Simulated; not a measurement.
# Simulated STM of Rh(111)-(2x2)-Te, hcp site, part 2 of 3

Wanted: filled- and empty-state images of Rh(111)-(2x2)-Te, hcp site.

Plane-wave DFT, PBE, built-in PAW (the session's first sound run).

So far, work function, upper face (eV): step 2 (relaxation) 4.40.

## 3. Band densities for the images

This step: plane-wave DFT, PBE, built-in PAW; Tersoff-Hamann images.

In the Tersoff-Hamann model the current follows the density of the states between the Fermi level and the bias, at the tip's place. That density is a faint tail, so the mesh is dense, empty bands are added and converged tightly, and narrow windows give the spectrum.

input.yaml

```yaml
crystal:
  lattice:
    - [5.374011537, 0.0, 0.0]
    - [2.6870057685, 4.6540305113, 0.0]
    - [0.0, 0.0, 25.9790693009]
  atoms:
    - { symbol: Rh, position: [0.0, 0.0, 0.3271864708] }
    - { symbol: Rh, position: [0.0, 0.5, 0.3271864708] }
    - { symbol: Rh, position: [0.5, 0.0, 0.3271864708] }
    - { symbol: Rh, position: [0.5, 0.5, 0.3271864708] }
    - { symbol: Rh, position: [0.1666666667, 0.1666666667, 0.4116364177] }
    - { symbol: Rh, position: [0.1666666667, 0.6666666667, 0.4116364177] }
    - { symbol: Rh, position: [0.6666666667, 0.1666666667, 0.4116364177] }
    - { symbol: Rh, position: [0.6666666667, 0.6666666667, 0.4116364177] }
    - { symbol: Rh, position: [0.3333333333, 0.3333333333, 0.4962928378] }
    - { symbol: Rh, position: [0.3324291488, 0.8337854256, 0.4964849629] }
    - { symbol: Rh, position: [0.8337854256, 0.3324291488, 0.4964849629] }
    - { symbol: Rh, position: [0.8337854256, 0.8337854256, 0.4964849629] }
    - { symbol: Rh, position: [0.0, 0.0, 0.5790561892] }
    - { symbol: Rh, position: [-0.0072667123, 0.5036333562, 0.5826506006] }
    - { symbol: Rh, position: [0.5036333562, -0.0072667123, 0.5826506006] }
    - { symbol: Rh, position: [0.5036333562, 0.5036333562, 0.5826506006] }
    - { symbol: Te, position: [0.3333333333, 0.3333333333, 0.6606396578] }
kpoints:
  mp_grid: { grid: [12, 12, 1] }
hamiltonian:
  xc: pbe
scf:
  occupations: { method: fermi_dirac, width: 0.05 }
  convergence: { dr2_threshold: 1.0e-09 }
  n_extra_bands: 33
efield:
  axis: 3
  dipole_correction: true
  ramp_position: 0.97
  ramp_width: 0.06
output:
  band_densities:
    - { e_range: [-0.2, 0] }
    - { e_range: [-0.7, 0] }
    - { e_range: [-1.5, 0] }
    - { e_range: [0, 0.2] }
    - { e_range: [0, 0.7] }
    - { e_range: [0, 1.5] }
    - { e_range: [-2.0, -1.8] }
    - { e_range: [-1.8, -1.6] }
    - { e_range: [-1.6, -1.4] }
    - { e_range: [-1.4, -1.2] }
    - { e_range: [-1.2, -1.0] }
    - { e_range: [-1.0, -0.8] }
    - { e_range: [-0.8, -0.6] }
    - { e_range: [-0.6, -0.4] }
    - { e_range: [-0.4, -0.2] }
    - { e_range: [0.2, 0.4] }
    - { e_range: [0.4, 0.6] }
    - { e_range: [0.6, 0.8] }
    - { e_range: [0.8, 1.0] }
    - { e_range: [1.0, 1.2] }
    - { e_range: [1.2, 1.4] }
    - { e_range: [1.4, 1.6] }
    - { e_range: [1.6, 1.8] }
    - { e_range: [1.8, 2.0] }
  band_residual_tolerance: 0.0001
  dos: { projected: true, e_range: [-5, 4] }
  write_potential: true
  write_density: true
  volumetric_format: npy
```

The run is started by

```
$ dft run input.yaml --threads 4 --pin off --max-ram 12288MiB --backend cpu --events-out ev --progress --plain --runs-dir out
```

Numbers of over 12 decimals in the logs are rounded to 6 here.

The log of the run:

```text
[...]
Crystal: 17 atoms, lattice volume = 649.758 Å³
Basis set: ecut = 420 eV, 12609 PW (Γ)
Bands: 177, of which v1, the nominal top of the filled ones, is band 144 counted from 1 (143 counted from 0)
Symmetry: 6 space group operations
[...]
k-points: 19 of 144 (time reversal used)
[...]
SCF iter   1: F=—  HF=-109422.206365 eV  |F-HF|=—  |Δ(HF+E_count)|=         —  Δρ=1.31e-2  dr2=1.98e1  ethr=1.77e-3  p=0.181 e·Å  D=5.05e-2 V/Å  ΔV_dip=-1.31 eV  dr2_dipole=8.50e0  V_vac-E_F(+/−)=3.76/5.08 eV  ⟨swp⟩=8.2  Hψ=15135  notcnv=0  defer=191
[...]
SCF iter  12: F=-109421.996909 eV  HF=-109421.996909 eV  |F-HF|=1.56e-9  |Δ(HF+E_count)|=   1.82e-8  Δρ=2.21e-7  dr2=4.40e-10  ethr=1.00e-12  p=0.106 e·Å  D=2.95e-2 V/Å  ΔV_dip=-0.77 eV  dr2_dipole=5.31e-12  V_vac-E_F(+/−)=4.39/5.16 eV  ⟨swp⟩=20.5  Hψ=14033  notcnv=0
SCF 1 converged in 12 iterations: F = -109421.996909 eV  dr2 = 4.40e-10
[...]
NSCF: frozen V_eff on 7 k-points
efield: sawtooth ramp at fractional position 0.9700 (kept from the solve that this one continues, or follows in the run), width 0.0600; the density the first Hamiltonian is built on has a dipole p = 0.106 e·Å; the dipole correction subtracts the counter field D = 2.95e-2 V/Å, which shifts the + side's vacuum level by -0.77 eV against the − side's; the planar-averaged density in the ramp window peaks in size at 2.0e-6 e/Å³
[...]
SCF converged after 12 iterations
Free energy (F): -109421.996909 eV
[...]
Internal energy: -109421.786576 eV  (E = F + TS)
E sigma→0 (E₀):  -109421.891742 eV
Entropy (-TS):   -0.210333 eV (-12.373 meV/atom)
Fermi energy:    5.103613 eV
Dipole field:    D = 0.029535 V/Å  (p = 0.106055 e·Å, saw-weighted, corrected)
Work function:   Φ+ = 4.3948 eV   Φ− = 5.1621 eV
[...]
--- Band table (eV; the first three rows and the last of 19) ---
  k-point 0: bands = [... 140 lower, 5.5259, 5.5259, 5.7103, 5.7176, 5.7176, 5.7718, 5.8550, 5.8550, ... 29 higher]
  k-point 1: bands = [... 140 lower, 5.4042, 5.4801, 5.5285, 5.5402, 5.6453, 5.7380, 5.7589, 5.8082, ... 29 higher]
  k-point 2: bands = [... 140 lower, 5.2859, 5.3274, 5.4497, 5.4647, 5.4694, 5.5304, 5.6102, 5.6404, ... 29 higher]
  k-point 18: bands = [... 140 lower, 4.7637, 4.8165, 4.8440, 4.8754, 5.0481, 5.1328, 5.1806, 5.2205, ... 29 higher]
--- Band densities, each state counted as filled ---
  window                                       electrons  max residual (eV)  cut levels
  e_range: [-0.2, 0]                            4.777778             2.4e-6           0
  e_range: [-0.7, 0]                           17.305556             2.4e-6           0
  e_range: [-1.5, 0]                           36.430556             2.4e-6           0
  e_range: [0, 0.2]                             5.069444             2.5e-5           0
  e_range: [0, 0.7]                            19.305556             3.9e-5           0
  e_range: [0, 1.5]                            27.152778             3.9e-5           0
  e_range: [-2, -1.8]                           3.791667             2.0e-6           0
  e_range: [-1.8, -1.6]                         5.680556             1.8e-6           0
  e_range: [-1.6, -1.4]                         5.888889             1.8e-6           0
  e_range: [-1.4, -1.2]                         3.722222             1.6e-6           0
  e_range: [-1.2, -1]                           4.208333             1.5e-6           0
  e_range: [-1, -0.8]                           5.750000             2.2e-6           0
  e_range: [-0.8, -0.6]                         5.638889             1.7e-6           0
  e_range: [-0.6, -0.4]                         5.041667             2.1e-6           0
  e_range: [-0.4, -0.2]                         4.763889             2.1e-6           0
  e_range: [0.2, 0.4]                           6.291667             3.2e-5           0
  e_range: [0.4, 0.6]                           5.847222             3.9e-5           0
  e_range: [0.6, 0.8]                           4.500000             3.9e-5           0
  e_range: [0.8, 1]                             3.069444             2.8e-5           0
  e_range: [1, 1.2]                             1.250000             2.8e-5           0
  e_range: [1.2, 1.4]                           0.708333             2.4e-5           0
  e_range: [1.4, 1.6]                           0.750000             3.0e-5           0
  e_range: [1.6, 1.8]                           1.152778             3.0e-5           0
  e_range: [1.8, 2]                             1.250000             2.3e-5           0
```

It took 94 s on 4 threads of Intel Xeon Platinum 8488C (Sapphire Rapids), shared host; peak memory 3.7 GiB; 6.1 min of CPU time.

The column dr2 measures how far the density is from self-consistency, as an energy; F and HF (Harris–Foulkes) agree once it is small.

This step gave:

| Quantity | Value |
| --- | --- |
| energy at zero smearing | -109421.8917 eV |
| work function, upper face | 4.395 eV |
| dipole along the normal | 0.1061 e·Å |
| decay constant at -0.2 V | 1.205 Å⁻¹ |
| decay constant at -0.7 V | 1.229 Å⁻¹ |
| decay constant at -1.5 V | 1.256 Å⁻¹ |
| decay constant at +0.2 V | 1.193 Å⁻¹ |
| decay constant at +0.7 V | 1.133 Å⁻¹ |
| decay constant at +1.5 V | 1.054 Å⁻¹ |
| step between the vacuum levels | -0.7673 eV |

Tip height over the top atom over a1 and a2. Constant current at the density 1.190e-05 e/Å^3, sample bias -0.2 V.

Ten even steps from '_' (2.43 Å) to '@' (3.36 Å):
```
____....::--==++++++++++++==--::....
........::::----==========----::::..
::::::::::::::::::::::::::::::::::::
==========----::::..........::::----
++++++++++++==--::..________..::--==
++**********++++==::..______..::==++
**############**++==::..____..::==++
**##%%%%%%%%%%##**++==::..__..::==++
**##%%@@@@@@@@%%##**++==::....::==++
**##%%@@@@@@@@@@%%##**++==::::::==++
**##%%@@@@@@@@@@@@%%##**++--::::--++
++##%%@@@@@@@@@@@@@@%%##++==--::--==
++**##%%@@@@@@@@@@@@%%##**++--::::--
==++**##%%@@@@@@@@@@%%##**++==::::::
::==++**##%%@@@@@@@@%%##**++==::....
..::==++**##%%%%%%%%%%##**++==::....
__..::==++**############**++==::..__
____..::==++++**********++++==::..__
```
Columns: a1 from 0 to 0.944; rows upwards: a2 from 0 to 0.944.

Tip height over the top atom over a1 and a2. Constant current at the density 4.496e-05 e/Å^3, sample bias -0.7 V.

Ten even steps from '0' (2.31 Å) to '9' (3.41 Å):
```
000123455555543210
111112234444432211
222222222222222222
344433221111111223
455554432100001234
566666554210001245
677777765421001245
678888876542101245
678899887654211245
678999998765421245
678999999876532235
578899999887542224
467899999987643223
356789999987653212
245678899887654211
124567888887654210
012456777777654210
001234566666543210
```
Columns: a1 from 0 to 0.944; rows upwards: a2 from 0 to 0.944.

Tip height over the top atom over a1 and a2. Constant current at the density 3.306e-07 e/Å^3, sample bias -0.7 V.

Ten even steps from '0' (4.76 Å) to '9' (5.24 Å):
```
000112344444432110
000111223333322111
111111122222222111
233322221111111222
344443322110011223
455555443210001234
566776654321001234
567787765432111234
678888887643211234
578899988754321234
568899998865422224
467899999876432123
356789999876532112
245788999887542111
134577888877543111
013456788876543100
001345667766543100
000123455655432100
```
Columns: a1 from 0 to 0.944; rows upwards: a2 from 0 to 0.944.

Tip height over the top atom over a1 and a2. Constant current at the density 5.994e-07 e/Å^3, sample bias -1.5 V.

Values in Å, 12 rows by 16 columns, each cell a mean:
```
4.79 4.79 4.81 4.83 4.87 4.90 4.93 4.95 4.97 4.96 4.95 4.93 4.90 4.87 4.83 4.81
4.84 4.84 4.84 4.85 4.85 4.86 4.87 4.88 4.89 4.89 4.89 4.88 4.87 4.86 4.85 4.84
4.92 4.93 4.94 4.93 4.92 4.90 4.88 4.86 4.83 4.82 4.82 4.82 4.84 4.86 4.88 4.90
4.98 5.01 5.02 5.02 5.01 4.98 4.94 4.90 4.85 4.82 4.80 4.80 4.82 4.86 4.90 4.94
5.03 5.08 5.10 5.11 5.11 5.09 5.05 5.00 4.94 4.88 4.83 4.81 4.82 4.86 4.91 4.97
5.05 5.11 5.14 5.17 5.17 5.16 5.13 5.09 5.02 4.95 4.89 4.84 4.83 4.86 4.91 4.98
5.04 5.11 5.16 5.20 5.22 5.22 5.20 5.17 5.11 5.04 4.97 4.90 4.86 4.86 4.90 4.96
5.01 5.08 5.14 5.19 5.22 5.23 5.23 5.20 5.16 5.10 5.02 4.95 4.89 4.86 4.88 4.93
4.94 5.02 5.09 5.15 5.19 5.22 5.22 5.21 5.18 5.13 5.07 5.00 4.92 4.87 4.85 4.88
4.88 4.95 5.02 5.09 5.14 5.17 5.19 5.19 5.17 5.13 5.08 5.01 4.94 4.87 4.83 4.83
4.81 4.85 4.92 4.98 5.04 5.09 5.12 5.13 5.13 5.10 5.06 5.01 4.94 4.88 4.82 4.79
4.78 4.80 4.84 4.90 4.95 5.00 5.04 5.06 5.06 5.05 5.02 4.98 4.93 4.87 4.82 4.78
```
Columns: a1 from 0 to 0.944; rows upwards: a2 from 0 to 0.944.

Density over a1 and a2. Constant height 5 Å over the top atom, sample bias +1.5 V.

Ten even steps from '0' (2.67 × 1e-6 e/Å³) to '9' (5.98 × 1e-6 e/Å³):
```
000011222332221100
000011111111111110
111111111111111111
122211110000000111
233332211000000112
334443321100000112
345555432110000112
456676654311000113
456788765431100113
457889887542110112
356899998653211112
346789998764321112
235689999865321111
134578898875431111
123456788765432100
012345667665432100
001233455554332100
000112334443321100
```
Columns: a1 from 0 to 0.944; rows upwards: a2 from 0 to 0.944.

The local density of states 4 A over the top atom by energy, zero at the Fermi level; values in e/(Å³ eV):

| energy (eV) | mean over the cell | over Te (atom 17) | over Rh (atom 13) |
| --- | --- | --- | --- |
| -1.90 | 3.1e-6 | 8.2e-6 | 1.2e-6 |
| -1.70 | 3.6e-6 | 1.0e-5 | 1.2e-6 |
| -1.50 | 3.0e-6 | 7.3e-6 | 1.3e-6 |
| -1.30 | 3.5e-6 | 8.7e-6 | 1.6e-6 |
| -1.10 | 6.0e-6 | 1.3e-5 | 3.5e-6 |
| -0.90 | 4.4e-6 | 1.2e-5 | 1.1e-6 |
| -0.70 | 4.9e-6 | 1.3e-5 | 1.8e-6 |
| -0.50 | 3.9e-6 | 9.2e-6 | 1.7e-6 |
| -0.30 | 7.5e-6 | 1.8e-5 | 3.1e-6 |
| -0.10 | 5.3e-6 | 1.1e-5 | 2.9e-6 |
| 0.10 | 7.4e-6 | 1.7e-5 | 4.8e-6 |
| 0.30 | 6.4e-6 | 1.2e-5 | 4.0e-6 |
| 0.50 | 1.4e-5 | 2.2e-5 | 1.0e-5 |
| 0.70 | 3.0e-5 | 5.1e-5 | 2.1e-5 |
| 0.90 | 2.9e-5 | 5.1e-5 | 1.7e-5 |
| 1.10 | 2.1e-5 | 3.3e-5 | 1.4e-5 |
| 1.30 | 2.0e-5 | 4.2e-5 | 1.2e-5 |
| 1.50 | 2.8e-5 | 6.9e-5 | 1.1e-5 |
| 1.70 | 3.4e-5 | 7.5e-5 | 1.6e-5 |
| 1.90 | 4.5e-5 | 8.8e-5 | 2.7e-5 |

States from 0 to 1.5 eV. Table of planar mean of the window's density by height over the top atom:

| height over the top atom (Å) | planar mean of the window's density (e/Å³) |
| --- | --- |
| 1.50 | 0.00582 |
| 1.75 | 0.00351 |
| 2.00 | 0.00209 |
| 2.25 | 0.00124 |
| 2.50 | 7.3e-4 |
| 2.75 | 4.3e-4 |
| 3.00 | 2.6e-4 |
| 3.25 | 1.5e-4 |
| 3.50 | 8.9e-5 |
| 3.75 | 5.2e-5 |
| 4.00 | 3.1e-5 |
| 4.25 | 1.8e-5 |
| 4.50 | 1.1e-5 |
| 4.75 | 6.4e-6 |
| 5.00 | 3.8e-6 |
| 5.25 | 2.2e-6 |
| 5.50 | 1.3e-6 |
| 5.75 | 8.0e-7 |
| 6.00 | 4.8e-7 |
| 6.25 | 2.9e-7 |
| 6.50 | 1.7e-7 |
| 6.75 | 1.1e-7 |
| 7.00 | 6.4e-8 |

Projected DOS per atom over height of the atomic layer and energy from the Fermi level. Layers: Rh4 Rh4 Rh4 Rh4 Te from below.

Values in states/eV, 22 rows by 5 columns, each cell a mean:
```
0.19 0.18 0.18 0.23 0.18
0.18 0.17 0.16 0.20 0.16
0.22 0.20 0.19 0.21 0.21
0.28 0.24 0.20 0.27 0.31
0.25 0.21 0.20 0.25 0.33
0.27 0.22 0.20 0.22 0.33
0.24 0.17 0.21 0.21 0.33
0.81 0.62 0.77 1.15 1.46
1.72 2.04 1.93 1.42 0.73
1.85 1.61 1.47 1.33 0.40
1.76 1.26 1.14 1.61 0.55
2.07 1.39 1.35 1.84 0.44
1.59 1.12 1.22 1.36 0.58
1.98 1.35 1.52 1.69 0.64
1.89 0.98 1.10 1.59 0.73
2.22 1.55 1.63 1.71 0.74
2.18 2.23 2.18 2.26 1.05
1.37 1.59 1.59 1.60 1.20
0.94 1.08 1.16 1.28 1.18
1.23 1.21 1.26 1.30 0.93
1.43 1.46 1.27 1.63 0.80
1.37 1.73 1.56 1.26 0.47
```
Columns: height of the atomic layer (Å) from 8.5 to 17.2; rows upwards: energy from the Fermi level (eV) from -4.97 to 3.92.

Band density in the ca plane at fractional y = 0.332, with atoms of Rh and Te within 0.2 Å of it.

Ten steps, logarithmic in the rise over the least value, from '0' (0.00 Å⁻³) to '9' (0.14 Å⁻³), each cell a mean:
```
44431244322477763233332111000000000000000000
32211122112589974212221110000000000000000000
32211122112589974212221110000000000000000000
44331234322478763233332111000000000000000000
56542356642245542355553211110000000000000000
67753356753122321356653223221000000000000000
66653356642345542355553233332100000000000000
44432244322578863233432233332100000000000000
22221122112589973112211222222100000000000000
22221122112589973112211223222100000000000000
34432233322588873133332233332100000000000000
56653355542355542345553234332100000000000000
67753356753122321356653223321000000000000000
66642356642234432355553222110000000000000000
```
Columns run along c (16.0 Å, from fractional 0.31 to 0.93 of the cell), rows up along a (5.4 Å). Atoms in or near the plane, at fractional coordinates: Rh at (0.50, 0.33), Rh at (0.50, 0.83), Te at (0.66, 0.33).

Band density in the ca plane at fractional y = 0.332, with atoms of Rh and Te within 0.2 Å of it.

Ten steps, logarithmic in the rise over the least value, from '0' (0.00 Å⁻³) to '9' (0.48 Å⁻³), each cell a mean:
```
44432244332578863234443211000000000000000000
32221122212689974222222110000000000000000000
32221122212689974222222110000000000000000000
44432234332588874233443211000000000000000000
66543356643355542355554221110000000000000000
77653356753233322466664333221000000000000000
66643356653345532355653333332100000000000000
44432244433578863233432233333110000000000000
33221122212589973112211222233210000000000000
32221122112589973112211223233210000000000000
44432234333578863233432233333210000000000000
66643356543355542355553333332100000000000000
77653356753223322466654333321100000000000000
66653356653345542456654222110000000000000000
```
Columns run along c (16.0 Å, from fractional 0.31 to 0.93 of the cell), rows up along a (5.4 Å). Atoms in or near the plane, at fractional coordinates: Rh at (0.50, 0.33), Rh at (0.50, 0.83), Te at (0.66, 0.33).

Band density in the ca plane at fractional y = 0.332, with atoms of Rh and Te within 0.2 Å of it.

Ten steps, logarithmic in the rise over the least value, from '0' (0.0 Å⁻³) to '9' (1.0 Å⁻³), each cell a mean:
```
44432244433578864344443211000000000000000000
33321122223689974223332210000000000000000000
33321122223689974223332110000000000000000000
44432244333588874334443211000000000000000000
66643356643355543456654321110000000000000000
77653356753233322466654333221000000000000000
66653356653345542455653333332100000000000000
44432244433578863334432333333210000000000000
33321122223689974222212223233210000000000000
33321122223689974222212223233210000000000000
44432244333588873233432333333210000000000000
66643356643455543355543334332100000000000000
77653356753233322466654333321100000000000000
66653356653345542456654322110000000000000000
```
Columns run along c (16.0 Å, from fractional 0.31 to 0.93 of the cell), rows up along a (5.4 Å). Atoms in or near the plane, at fractional coordinates: Rh at (0.50, 0.33), Rh at (0.50, 0.83), Te at (0.66, 0.33).

By hand: a state at energy E under a flat barrier decays with κ = 0.512 √(barrier in eV) Å⁻¹. For the window at +0.2 V the mean barrier is 4.39 − (+0.10) = 4.29 eV, so κ = 1.06 Å⁻¹ for states at the zone centre; the fit gives 1.19 Å⁻¹. It is larger, as for states with momentum along the surface, which decay faster.

Over the biases and setpoints the corrugation runs from 0.31 to 1.4 Å.

## 4. Varying the input

A run with a changed input: it repeats the earlier run that gave the images with kpoints.mp_grid.grid from [12, 12, 1] to [4, 4, 1]; its output block differs too.

input.yaml, the sections that differ from step 3:

```yaml
kpoints:
  mp_grid: { grid: [4, 4, 1] }
output:
  band_densities: [{ e_range: [-0.7, 0] }, { e_range: [0, 0.7] }]
  write_potential: true
  write_density: true
  volumetric_format: npy
# crystal, hamiltonian, scf, efield: as in step 3
```

The log of the run:

```text
[...]
Crystal: 17 atoms, lattice volume = 649.758 Å³
Basis set: ecut = 420 eV, 12609 PW (Γ)
Bands: 177, of which v1, the nominal top of the filled ones, is band 144 counted from 1 (143 counted from 0)
Symmetry: 6 space group operations
[...]
k-points: 4 of 16 (time reversal used)
[...]
SCF iter   1: F=—  HF=-109422.041668 eV  |F-HF|=—  |Δ(HF+E_count)|=         —  Δρ=1.32e-2  dr2=1.86e1  ethr=1.77e-3  p=0.181 e·Å  D=5.05e-2 V/Å  ΔV_dip=-1.31 eV  dr2_dipole=7.92e0  V_vac-E_F(+/−)=3.75/5.06 eV  ⟨swp⟩=8.2  Hψ=3208  notcnv=0  defer=29
[...]
SCF iter  13: F=-109421.824864 eV  HF=-109421.824864 eV  |F-HF|=4.37e-11  |Δ(HF+E_count)|=  1.46e-10  Δρ=1.10e-7  dr2=1.35e-10  ethr=1.00e-12  p=0.106 e·Å  D=2.95e-2 V/Å  ΔV_dip=-0.77 eV  dr2_dipole=5.06e-12  V_vac-E_F(+/−)=4.41/5.18 eV  ⟨swp⟩=14.5  Hψ=2370  notcnv=0
SCF 1 converged in 13 iterations: F = -109421.824864 eV  dr2 = 1.35e-10
[...]
SCF converged after 13 iterations
Free energy (F): -109421.824864 eV
[...]
Internal energy: -109421.549008 eV  (E = F + TS)
E sigma→0 (E₀):  -109421.686936 eV
Entropy (-TS):   -0.275856 eV (-16.227 meV/atom)
Fermi energy:    5.097476 eV
Dipole field:    D = 0.029455 V/Å  (p = 0.105768 e·Å, saw-weighted, corrected)
Work function:   Φ+ = 4.4114 eV   Φ− = 5.1767 eV
[...]
--- Band table (eV) ---
  k-point 0: bands = [... 140 lower, 5.5175, 5.5175, 5.6934, 5.7018, 5.7018, 5.7690, 5.8350, 5.8350, ... 29 higher]
  k-point 1: bands = [... 140 lower, 5.0055, 5.0528, 5.0941, 5.1420, 5.1642, 5.1764, 5.4068, 5.4800, ... 29 higher]
  k-point 2: bands = [... 140 lower, 4.3390, 4.3605, 4.5272, 4.5504, 4.7891, 4.9498, 4.9736, 5.0440, ... 29 higher]
  k-point 3: bands = [... 140 lower, 4.6499, 4.7092, 4.7870, 4.9666, 5.1120, 5.1402, 5.1646, 5.2420, ... 29 higher]
--- Band densities, each state counted as filled ---
  window                                       electrons  max residual (eV)  cut levels
  e_range: [-0.7, 0]                           16.250000             1.7e-6           0
  e_range: [0, 0.7]                            20.000000             2.2e-4           0
```

It took 14 s on 4 threads; peak memory 2 GiB; 44 s of CPU time.

| quantity | this run | earlier run | difference |
| --- | --- | --- | --- |
| work function, upper face (eV) | 4.411 | 4.395 | 0.017 |
| work function, lower face (eV) | 5.177 | 5.162 | 0.015 |
| dipole along the normal (e·Å) | 0.1058 | 0.1061 | -2.9e-4 |
| decay constant at -0.7 V (Å⁻¹) | 1.228 | 1.229 | -8.0e-4 |
| corrugation at -0.7 V, setpoint from 3 Å (Å) | 1.171 | 1.104 | 0.067 |
| decay constant at +0.7 V (Å⁻¹) | 1.143 | 1.133 | 0.010 |
| corrugation at +0.7 V, setpoint from 3 Å (Å) | 0.7973 | 0.8894 | -0.092 |

What moves beyond 0.01 in its unit (for the dipole 0.5 % and 5e-5 e·Å, for corrugations under 0.1 Å a tenth of their size): corrugation at +0.7 V, setpoint from 3 Å (-0.0921 Å), corrugation at -0.7 V, setpoint from 3 Å (+0.0675 Å), work function, upper face (+0.0167 eV), work function, lower face (+0.0146 eV) and decay constant at +0.7 V (+0.0104 Å⁻¹).

The change shows in the results, which are not taken further.

[end of part 2 of 3]

[Logs are printed without paths, hosts, clocks, repeated set-up lines and the standing remarks that a program may print on its own settings, such as how far it seeks lower states.]

[Hosts, paths, dates, database ids (printed as entryN), source tags and the programs' standing remarks are cut or masked in the printed files.]
